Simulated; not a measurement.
# I(V) of Fe(100) / 5 layers LiF / Al(100)

Aim: the current through Fe(100) / 5 layers LiF / Al(100) against voltage, with the density solved under bias.

Main program and level: unnamed code; plane-wave DFT, PBE+D3(BJ), PAW files, collinear spin; relaxation of a short slab with its lowest layers held; PAW set soft_1, in the first sound run; inputs show where later runs differ.

## 1. Starting point

The cell holds 18 atoms: 4 Fe, 5 F, 5 Li and 4 Al. Cell: a = 2.866 Å, b = 2.866 Å, c = 39.151 Å, α = 90.0°, β = 90.0°, γ = 90.0°. It derives from LiF and Al and Fe. Vacuum lies along c.

## 2. Relaxation of a short slab

The distances at the junction aren't known in advance. A short slab of four layers a side finds them cheaply; its lowest layers are held. D3(BJ) dispersion is added in case the barrier binds weakly; it also acts between the metal's atoms, where it tends to overbind.

Input file input.yaml:

```yaml
crystal:
  lattice:
    - [2.8665, 0.0, 0.0]
    - [0.0, 2.8665, 0.0]
    - [0.0, 0.0, 39.1508198622]
  atoms:
    - { symbol: Fe, position: [0.5, 0.5, 0.1532534956], spin: 3.0 }
    - { symbol: Fe, position: [0.0, 0.0, 0.1898619244], spin: 3.0 }
    - { symbol: Fe, position: [0.5, 0.5, 0.2264703531], spin: 3.0 }
    - { symbol: Fe, position: [0.0, 0.0, 0.2630787819], spin: 3.0 }
    - { symbol: F, position: [0.0, 0.0, 0.3371513048] }
    - { symbol: Li, position: [0.5, 0.5, 0.3371513048] }
    - { symbol: F, position: [0.5, 0.5, 0.3882147062] }
    - { symbol: Li, position: [0.0, 0.0, 0.3882147062] }
    - { symbol: F, position: [0.0, 0.0, 0.4392781076] }
    - { symbol: Li, position: [0.5, 0.5, 0.4392781076] }
    - { symbol: F, position: [0.5, 0.5, 0.490341509] }
    - { symbol: Li, position: [0.0, 0.0, 0.490341509] }
    - { symbol: F, position: [0.0, 0.0, 0.5414049104] }
    - { symbol: Li, position: [0.5, 0.5, 0.5414049104] }
    - { symbol: Al, position: [0.0, 0.0, 0.6154774333] }
    - { symbol: Al, position: [0.5, 0.5, 0.6670248744] }
    - { symbol: Al, position: [0.0, 0.0, 0.7185723155] }
    - { symbol: Al, position: [0.5, 0.5, 0.7701197566] }
magnetization:
  spin_polarized: true
kpoints:
  mp_grid: { grid: [9, 9, 1] }
hamiltonian:
  xc: pbe
  dispersion: d3bj
  pseudopotentials: { kind: paw, paw: { folder: soft_1 } }
scf:
  occupations: { method: fermi_dirac, width: 0.1 }
relax:
  f_tol: 0.03
  max_steps: 80
  constraints: [{ sites: [0, 1] }]
output:
  write_potential: true
  write_density: true
  volumetric_format: npy
```

The run is started by

```bash
$ dft run input.yaml --threads 4 --pin off --max-ram 15360MiB --backend cpu --events-out ev --progress --plain --runs-dir out
```

Numbers of over 12 decimals in the logs are rounded to 6 here.

The log of the run:

```text
Engine: dft, aarch64-unknown-linux-gnu
Pseudopotentials: kind: paw
Pseudopotential: Fe, paw, valence charge 16, recommended cutoff 420 eV (normal), soft_1/Fe.paw
Pseudopotential: F, paw, valence charge 7, recommended cutoff 420 eV (normal), soft_1/F.paw
Pseudopotential: Li, paw, valence charge 3, recommended cutoff 420 eV (normal), soft_1/Li.paw
Pseudopotential: Al, paw, valence charge 3, recommended cutoff 420 eV (normal), soft_1/Al.paw
Functional definition: PBE
  parameter kappa = 0.804
  parameter beta = 0.066725
  exchange = pbe_x(kappa = kappa, mu = beta*pi^2/3)
  correlation = pbe_c(beta = beta)
Crystal: 18 atoms, lattice volume = 321.695 Å³
Basis set: ecut = 420 eV, 6295 PW (Γ), exchange–correlation on 40×40×540 points (8 copies of the dense FFT grid, shifted against one another)
Bands: 87, of which v1, the nominal top of the filled ones, is band 63 counted from 1 (62 counted from 0)
Symmetry: 8 space group operations
Space group: P4mm (ITA 99), of the structure as read, at distance tolerance 6.9e-5 Å
Magnetic group: BNS 99.163 (UNI 823), of the structure as read, at distance tolerance 6.9e-5 Å
k-points: 15 of 81
Non-local potential: Fe, projectors of the file, l = 0: 3, l = 1: 2, l = 2: 3, l = 3: 1
Non-local potential: F, projectors of the file, l = 0: 2, l = 1: 2, l = 2: 1
Non-local potential: Li, projectors of the file, l = 0: 3, l = 1: 2, l = 2: 1
Non-local potential: Al, projectors of the file, l = 0: 2, l = 1: 2, l = 2: 1
PAW form: soft (Blöchl's): semilocal exchange-correlation on the pseudo side does not see the compensation charge
PAW one-centre angular grid: Fe, 590 points (default); XC on 64 Gauss nodes
PAW one-centre angular grid: F, 110 points (default); XC on 64 Gauss nodes
PAW one-centre angular grid: Li, 110 points (default); XC on 96 Gauss nodes
PAW one-centre angular grid: Al, 110 points (default); XC on 64 Gauss nodes
Initial density: superposition of atomic densities (neutral atoms: chi_scale 0, normalization atom)
Starting moments: Σ|m| = 12 μB on 4 of 18 sites
Initial wavefunctions: pseudopotential atomic-orbital guess
Functional: x = pbe(κ = 0.804, μ = 0.219515), c = pbe(β = 0.066725)
SCF iter   1: F=—  HF=-25154.927543 eV  |F-HF|=—  |Δ(HF+E_count)|=         —  Δρ=3.59e-2 (↑3.07e-2 ↓3.59e-2)  dr2=4.02e1  dr2_m=4.40e-1  M=11.452 μB ∫|m|=11.573 μB  β_m=0.30  ethr=3.10e-3  ⟨swp⟩=9.0  Hψ=12720  notcnv=0  defer=73
Mixer restart at iter 1: flushing history
preconditioner: auto → LDOS  [metal: Δε(μ)=0.002 eV  Ē_g=9.419 eV  σ=0.100 eV  W_gap=0.00  n_scr=64 (ndim 8)  ℏωp=17.8 eV  f_vac=0.292  D(μ)=7.65/eV (n_scr^D=24)]
spin=Collinear: LDOS preconditioning applied to the charge; magnetization (m = ρ↑ − ρ↓) channel mixes plain (no charge-response kernel on spin).
SCF iter   2: F=—  HF=-25151.408644 eV  |F-HF|=—  |Δ(HF+E_count)|=    3.52e0  Δρ=1.66e-2 (↑1.29e-2 ↓1.66e-2)  dr2=5.47e0  dr2_m=2.76e-1  M=11.476 μB ∫|m|=11.678 μB  β_m=0.38  ethr=3.10e-3  ⟨swp⟩=2.4  Hψ=4839  notcnv=0  defer=215
SCF iter   3: F=—  HF=-25152.162514 eV  |F-HF|=—  |Δ(HF+E_count)|=   7.54e-1  Δρ=9.68e-3 (↑6.15e-3 ↓9.68e-3)  dr2=3.70e0  dr2_m=9.12e-2  M=11.425 μB ∫|m|=11.721 μB  β_m=0.49  ethr=3.10e-3  ⟨swp⟩=2.9  Hψ=4261  notcnv=0  defer=250
SCF iter   4: F=—  HF=-25152.516618 eV  |F-HF|=—  |Δ(HF+E_count)|=   3.54e-1  Δρ=5.71e-3 (↑5.10e-3 ↓5.71e-3)  dr2=3.26e0  dr2_m=3.29e-2  M=11.349 μB ∫|m|=11.708 μB  β_m=0.59  ethr=2.94e-3  ⟨swp⟩=1.6  Hψ=3083  notcnv=0  defer=259
SCF iter   5: F=—  HF=-25152.794619 eV  |F-HF|=—  |Δ(HF+E_count)|=   2.78e-1  Δρ=4.55e-3 (↑4.55e-3 ↓3.03e-3)  dr2=1.64e-1  dr2_m=8.69e-3  M=11.110 μB ∫|m|=11.576 μB  β_m=0.48  ethr=2.59e-3  ⟨swp⟩=2.0  Hψ=3155  notcnv=0  defer=267
SCF iter   6: F=—  HF=-25152.767634 eV  |F-HF|=—  |Δ(HF+E_count)|=         —  Δρ=2.48e-3 (↑1.93e-3 ↓2.48e-3)  dr2=1.55e-1  dr2_m=1.35e-2  M=11.015 μB ∫|m|=11.489 μB  β_m=0.48  ethr=1.30e-4  ⟨swp⟩=2.2  Hψ=4437  notcnv=0  defer=264
SCF iter   7: F=—  HF=-25152.765023 eV  |F-HF|=—  |Δ(HF+E_count)|=   2.61e-3  Δρ=1.39e-3 (↑1.09e-3 ↓1.39e-3)  dr2=1.76e-2  dr2_m=4.26e-3  M=11.030 μB ∫|m|=11.501 μB  β_m=0.74  ethr=1.23e-4  ⟨swp⟩=1.3  Hψ=2634  notcnv=0  defer=265
SCF iter   8: F=—  HF=-25152.765193 eV  |F-HF|=—  |Δ(HF+E_count)|=   1.70e-4  Δρ=4.28e-4 (↑3.36e-4 ↓4.28e-4)  dr2=1.58e-3  dr2_m=5.29e-5  M=11.032 μB ∫|m|=11.504 μB  β_m=0.61  ethr=1.40e-5  ⟨swp⟩=1.8  Hψ=3154  notcnv=0  defer=266
SCF iter   9: F=—  HF=-25152.764907 eV  |F-HF|=—  |Δ(HF+E_count)|=   2.86e-4  Δρ=1.41e-4 (↑1.41e-4 ↓1.03e-4)  dr2=2.88e-4  dr2_m=2.54e-5  M=11.030 μB ∫|m|=11.502 μB  β_m=0.62  ethr=1.25e-6  ⟨swp⟩=2.0  Hψ=3781  notcnv=0  defer=266
SCF iter  10: F=—  HF=-25152.764914 eV  |F-HF|=—  |Δ(HF+E_count)|=   6.22e-6  Δρ=4.58e-5 (↑4.24e-5 ↓4.58e-5)  dr2=3.08e-5  dr2_m=1.73e-6  M=11.029 μB ∫|m|=11.501 μB  β_m=0.63  ethr=2.29e-7  ⟨swp⟩=2.0  Hψ=3312  notcnv=0  defer=266
SCF iter  11: F=—  HF=-25152.764919 eV  |F-HF|=—  |Δ(HF+E_count)|=   5.25e-6  Δρ=2.25e-5 (↑1.66e-5 ↓2.25e-5)  dr2=1.13e-5  dr2_m=3.33e-7  M=11.030 μB ∫|m|=11.501 μB  β_m=0.61  ethr=2.45e-8  ⟨swp⟩=2.0  Hψ=3617  notcnv=0  defer=266
SCF iter  12: F=-25152.764909 eV  HF=-25152.764920 eV  |F-HF|=1.11e-5  |Δ(HF+E_count)|=   1.23e-6  Δρ=2.26e-5 (↑7.81e-6 ↓2.26e-5)  dr2=1.17e-5  dr2_m=4.13e-7  M=11.030 μB ∫|m|=11.501 μB  ethr=9.00e-9  ⟨swp⟩=8.8  Hψ=18128  notcnv=0
WARN: dispersion: an atom stands within reach of a switch of its C6 between two reference coordination numbers of its element: through that C6 alone, e_disp changes by 0.025 eV or more while the distances to its neighbours run over a stretch of 0.05 Å that contains this geometry (sites counted from 0 in the run's list of atoms or, in a supercell that it derives, in that cell's: here a list of 18) — site 0 (Fe): coordination number 5.412 (about 4.92 to 5.90 with every neighbour 0.05 Å farther or nearer), switch near 5.393 between the references 9.138 (weight 0.76) and 1.648 (weight 0.24), e_disp changing by some 0.15 eV; [rest of the remark cut]
SCF 1 converged in 12 iterations: F = -25152.764909 eV  dr2 = 1.17e-5
  greatest PAW one-centre occupation: 1.001 electrons in one spin orbital (limit 2), on the Fe atom at site 3 (counted from 0), in its partial waves of l = 1
relax step   1: F+E_penalty+E_count = -25152.76490898 eV  Δ(F+E_penalty+E_count) = +0.000e0 eV  max|allowed force component| = 2.517e0 eV/Å  Δτ_max = 0.0000 Å  (12 SCF iters, dr2 threshold 2.25e-5 eV, accepted)
Initial density: handed on by an earlier stage of this run
Starting moments: Σ|m| = 12 μB on 4 of 18 sites; this step starts from the density that it was given
[...]
spin=Collinear: LDOS preconditioning applied to the charge; magnetization (m = ρ↑ − ρ↓) channel mixes plain (no charge-response kernel on spin).
SCF iter   2: F=—  HF=-25153.040207 eV  |F-HF|=—  |Δ(HF+E_count)|=   1.46e-4  Δρ=3.77e-5 (↑3.77e-5 ↓3.44e-5)  dr2=2.61e-5  dr2_m=1.52e-6  M=10.869 μB ∫|m|=11.360 μB  β_m=0.47  ethr=1.00e-7  ⟨swp⟩=2.0  Hψ=3389  notcnv=0  defer=266
SCF iter   3: F=—  HF=-25153.040208 eV  |F-HF|=—  |Δ(HF+E_count)|=   5.65e-7  Δρ=2.71e-5 (↑2.71e-5 ↓2.13e-5)  dr2=4.77e-6  dr2_m=1.05e-6  M=10.869 μB ∫|m|=11.359 μB  β_m=0.47  ethr=2.07e-8  ⟨swp⟩=2.0  Hψ=4055  notcnv=0  defer=266
SCF iter   4: F=—  HF=-25153.040208 eV  |F-HF|=—  |Δ(HF+E_count)|=   3.96e-7  Δρ=1.15e-5 (↑9.98e-6 ↓1.15e-5)  dr2=2.40e-6  dr2_m=2.33e-7  M=10.869 μB ∫|m|=11.359 μB  β_m=0.57  ethr=3.79e-9  ⟨swp⟩=2.0  Hψ=3167  notcnv=0  defer=266
SCF iter   5: F=—  HF=-25153.040209 eV  |F-HF|=—  |Δ(HF+E_count)|=   4.61e-7  Δρ=6.10e-6 (↑6.10e-6 ↓5.15e-6)  dr2=5.16e-7  dr2_m=4.92e-8  M=10.869 μB ∫|m|=11.359 μB  β_m=0.50  ethr=1.90e-9  ⟨swp⟩=2.0  Hψ=3151  notcnv=0  defer=267
SCF iter   6: F=—  HF=-25153.040209 eV  |F-HF|=—  |Δ(HF+E_count)|=   5.40e-8  Δρ=3.30e-6 (↑3.30e-6 ↓1.66e-6)  dr2=5.46e-8  dr2_m=1.56e-8  M=10.869 μB ∫|m|=11.359 μB  β_m=0.65  ethr=4.10e-10  ⟨swp⟩=2.0  Hψ=3329  notcnv=0  defer=267
SCF iter   7: F=-25153.040209 eV  HF=-25153.040209 eV  |F-HF|=8.66e-8  |Δ(HF+E_count)|=   4.27e-9  Δρ=2.13e-6 (↑1.39e-6 ↓2.13e-6)  dr2=9.06e-8  dr2_m=2.22e-9  M=10.869 μB ∫|m|=11.359 μB  ethr=4.34e-11  ⟨swp⟩=6.9  Hψ=15448  notcnv=0
WARN: dispersion: an atom stands within reach of a switch of its C6 between two reference coordination numbers of its element: through that C6 alone, e_disp changes by 0.025 eV or more while the distances to its neighbours run over a stretch of 0.05 Å that contains this geometry (sites counted from 0 in the run's list of atoms or, in a supercell that it derives, in that cell's: here a list of 18) — site 0 (Fe): coordination number 5.335 (about 4.85 to 5.82 with every neighbour 0.05 Å farther or nearer), switch near 5.393 between the references 1.648 (weight 0.97) and 9.138 (weight 0.03), e_disp changing by some 0.15 eV. [rest of the remark cut]
SCF 9 converged in 7 iterations: F = -25153.040209 eV  dr2 = 9.06e-8
relax step   9: F+E_penalty+E_count = -25153.04020858 eV  Δ(F+E_penalty+E_count) = -7.535e-5 eV  max|allowed force component| = 1.097e-2 eV/Å  Δτ_max = 0.0022 Å  (7 SCF iters, accepted)
NSCF: frozen V_eff on 15 k-points
the band table was solved once a step of the walk had ended and its energy, with any forces and stress, was formed, with the checks that follow a solve (14995 applications of the Hamiltonian). They found nothing against the state; the energy, forces and stress were not computed again (output.eigenvalues in the input reference)
WARN: The output density's exchange-correlation potential varies sharply where the density is thin. Do not read a vacuum level from v_tot or v_xc, or from such a field of the output density. On a cell that repeats whose density bears no net charge and no dipole along the vacuum's axis use v_es (v_loc + v_h of the components); under efield.dipole_correction with no amplitude use v_es + v_field, which holds any externa [...]
SCF converged after 7 iterations
Magnetization: 10.8686 μB (68.4343 up, 57.5657 down)
Absolute magnetization: 11.3594 μB (∫|ρ↑−ρ↓|, with the PAW one-centre terms)
Spin contamination: 0.3396 ħ² per cell (⟨S²⟩ above its minimum at these occupations)
Per-site moments (μB) at R_I (Å): [(2.961919, 1.024016), (2.519843, 1.024016), (2.427029, 0.997562), (2.809982, 0.929947), (0.024874, 0.836120), (-0.00196708, 0.809842), (0.000453434, 0.809842), (0.000431793, 0.796525), (7.143364795308608e-6, 0.796525), (4.404180564274064e-6, 0.799427), (3.5550830471182603e-7, 0.799427), (3.672719320743848e-8, 0.801810), (-3.3141447811702175e-7, 0.801810), (-1.8980189866870741e-7, 0.836287), (-2.6469076789385815e-7, 1.182431), (5.34021791586617e-8, 1.182431), (-3.4054285697764367e-7, 1.182431), (-2.1491678655940688e-8, 1.182431)]
Free energy (F): -25153.040209 eV
Harris-Foulkes:  -25153.040209 eV  (|F-HF|=8.66e-8)
Internal energy: -25152.790905 eV  (E = F + TS)
E sigma→0 (E₀):  -25152.915557 eV
Entropy (-TS):   -0.249303 eV (-13.850 meV/atom)
Fermi energy:    4.246475 eV
--- Per-component energies (eV) ---
  E_band       = -2436.931056
  E_kinetic    = 2476.339231
  E_local      = -293102.659551  (includes V_loc(G=0)·N_el)
  E_nonlocal   = 1547.839080
  E_hartree    = 144826.043522
  E_xc         = -1019.823585
  E_vxc        = -1231.943025  (∫ρ·V_xc dr)
  E_paw        = -8558.133599  (= ΣΔE_a)
  E_vpaw       = -1778.515018  (= ΣTr[D̂ρ^β])
  E_aug_tail   = 0.000922  (compensation charges beyond the density's cutoff)
  E_ewald      = 128681.497720
  E_disp       = -3.894645  (pairwise vdW)
  E_smearing   = -0.249303  (= −TS)
  E_closure    = -0.000000  (closes the sum)
  Σ components = -25153.040209   (vs F -25153.040209, Δ=0.00e0)
--- Forces (eV/Å), atoms counted from 1 ---
  atom   1  Fe    -0.00000000     0.00000000    -0.34041139
  atom   2  Fe     0.00000000    -0.00000000     0.32698220
  atom   3  Fe     0.00000000    -0.00000000     0.01096870
  atom   4  Fe     0.00000000    -0.00000000     0.00349510
  atom   5  F      0.00000000    -0.00000000     0.00332215
  atom   6  Li    -0.00000000     0.00000000    -0.00427932
  atom   7  F      0.00000000    -0.00000000     0.00260960
  atom   8  Li    -0.00000000    -0.00000000    -0.00133384
  atom   9  F      0.00000000     0.00000000     0.00025621
  atom  10  Li    -0.00000000    -0.00000000    -0.00074962
  atom  11  F      0.00000000     0.00000000     0.00223267
  atom  12  Li    -0.00000000     0.00000000    -0.00251457
  atom  13  F      0.00000000    -0.00000000     0.00254924
  atom  14  Li    -0.00000000     0.00000000    -0.00232232
  atom  15  Al     0.00000000     0.00000000     0.00053867
  atom  16  Al    -0.00000000     0.00000000    -0.00122100
  atom  17  Al     0.00000000    -0.00000000     0.00231992
  atom  18  Al    -0.00000000    -0.00000000    -0.00229719
  max |Σ_I F_I| component: 1.45e-4 eV/Å
--- Band table (eV; the first three rows and the last of 30) ---
  k-point 0 ↑: bands = [... 59 lower, 2.2820, 2.4777, 2.4777, 2.6546, 3.0745, 3.1998, 3.5827, 3.5827, ... 20 higher]
  k-point 1 ↑: bands = [... 59 lower, 2.4801, 2.5669, 2.7215, 2.7551, 3.0457, 3.0468, 3.4171, 3.7282, ... 20 higher]
  k-point 2 ↑: bands = [... 59 lower, 2.6553, 2.7887, 2.9091, 2.9836, 2.9900, 3.0714, 3.1342, 3.7576, ... 20 higher]
  k-point 14 ↓: bands = [... 59 lower, 5.1428, 5.1862, 5.2627, 5.5416, 5.6383, 5.7526, 5.9192, 6.0928, ... 20 higher]
--- Relaxed structure (9 steps of the walk, 9 accepted, 0 SCFs on fresh bases) ---
  F+E_penalty+E_count = -25153.04020858 eV   max|allowed force component| = 1.097e-2 eV/Å
  atoms:
    - { symbol: Fe, position: [0.5, 0.5, 0.153253] }
    - { symbol: Fe, position: [0.0, 0.0, 0.189862] }
    - { symbol: Fe, position: [0.5, 0.5, 0.228106] }
    - { symbol: Fe, position: [-3.4003808287787178e-18, 0.0, 0.261797] }
    - { symbol: F, position: [-4.715754037338885e-17, 0, 0.319380] }
    - { symbol: Li, position: [0.5, 0.5, 0.319691] }
    - { symbol: F, position: [0.5, 0.5, 0.369837] }
    - { symbol: Li, position: [-4.43745303877268e-17, 0.0, 0.371492] }
    - { symbol: F, position: [-4.899735630744565e-17, 0, 0.420814] }
    - { symbol: Li, position: [0.5, 0.5, 0.422139] }
    - { symbol: F, position: [0.5, 0.5, 0.471640] }
    - { symbol: Li, position: [-4.595634564087345e-17, 0.0, 0.473023] }
    - { symbol: F, position: [-4.971071943868412e-17, 0.0, 0.522672] }
    - { symbol: Li, position: [0.5, 0.5, 0.523753] }
    - { symbol: Al, position: [-4.41988069814403e-17, 0, 0.598821] }
    - { symbol: Al, position: [0.5, 0.5, 0.651320] }
    - { symbol: Al, position: [-3.6324258068981805e-17, 0, 0.704884] }
    - { symbol: Al, position: [0.5, 0.5, 0.757510] }
```

Wall time 4.5 min (4 threads of Arm Neoverse V1, shared host); peak memory 1.3 GiB; 18 min of CPU time.

Relaxation path:

| step | energy less that of the first step (eV) | largest force component (eV/Å) |
| --- | --- | --- |
| 1 | 0.0000 | 2.5166 |
| 2 | -0.1146 | 0.5003 |
| 3 | -0.1790 | 0.3861 |
| 4 | -0.2448 | 0.2718 |
| 5 | -0.2639 | 0.1962 |
| 6 | -0.2727 | 0.0731 |
| 7 | -0.2751 | 0.0240 |
| 8 | -0.2752 | 0.0408 |
| 9 | -0.2753 | 0.0110 |

The run keeps the 8 symmetry operations that it works with, so distortions that break them were not tested.

The atoms that moved most (Å):

| atom | dx | dy | dz | length |
| --- | --- | --- | --- | --- |
| F13 | 0.000 | 0.000 | -0.733 | 0.733 |
| F11 | 0.000 | 0.000 | -0.732 | 0.732 |
| F9 | 0.000 | 0.000 | -0.723 | 0.723 |
| F7 | 0.000 | 0.000 | -0.720 | 0.720 |
| F5 | 0.000 | 0.000 | -0.696 | 0.696 |
| Li14 | 0.000 | 0.000 | -0.691 | 0.691 |
| Li6 | 0.000 | 0.000 | -0.684 | 0.684 |
| Li12 | 0.000 | 0.000 | -0.678 | 0.678 |

Numbers from this step:

```
free energy             : -25153.0402 eV
energy at zero smearing : -25152.9156 eV
Fermi energy            : 4.246 eV
magnetization           : 10.87 μB
absolute magnetization  : 11.36 μB
```

One spacing between layers goes from 2.90 Å at the start to 2.25 Å. The largest force component on a free atom ends at 0.011 eV/Å, under the tolerance of 0.03, after 9 steps.

(Continued in part 2 of 2.)

[Logs are printed without paths, hosts, clocks, repeated set-up lines and the standing remarks that a program may print on its own settings, such as how far it seeks lower states.]

[Hosts, paths, dates, database ids (printed as entryN), source tags and the programs' standing remarks are cut or masked in the printed files.]
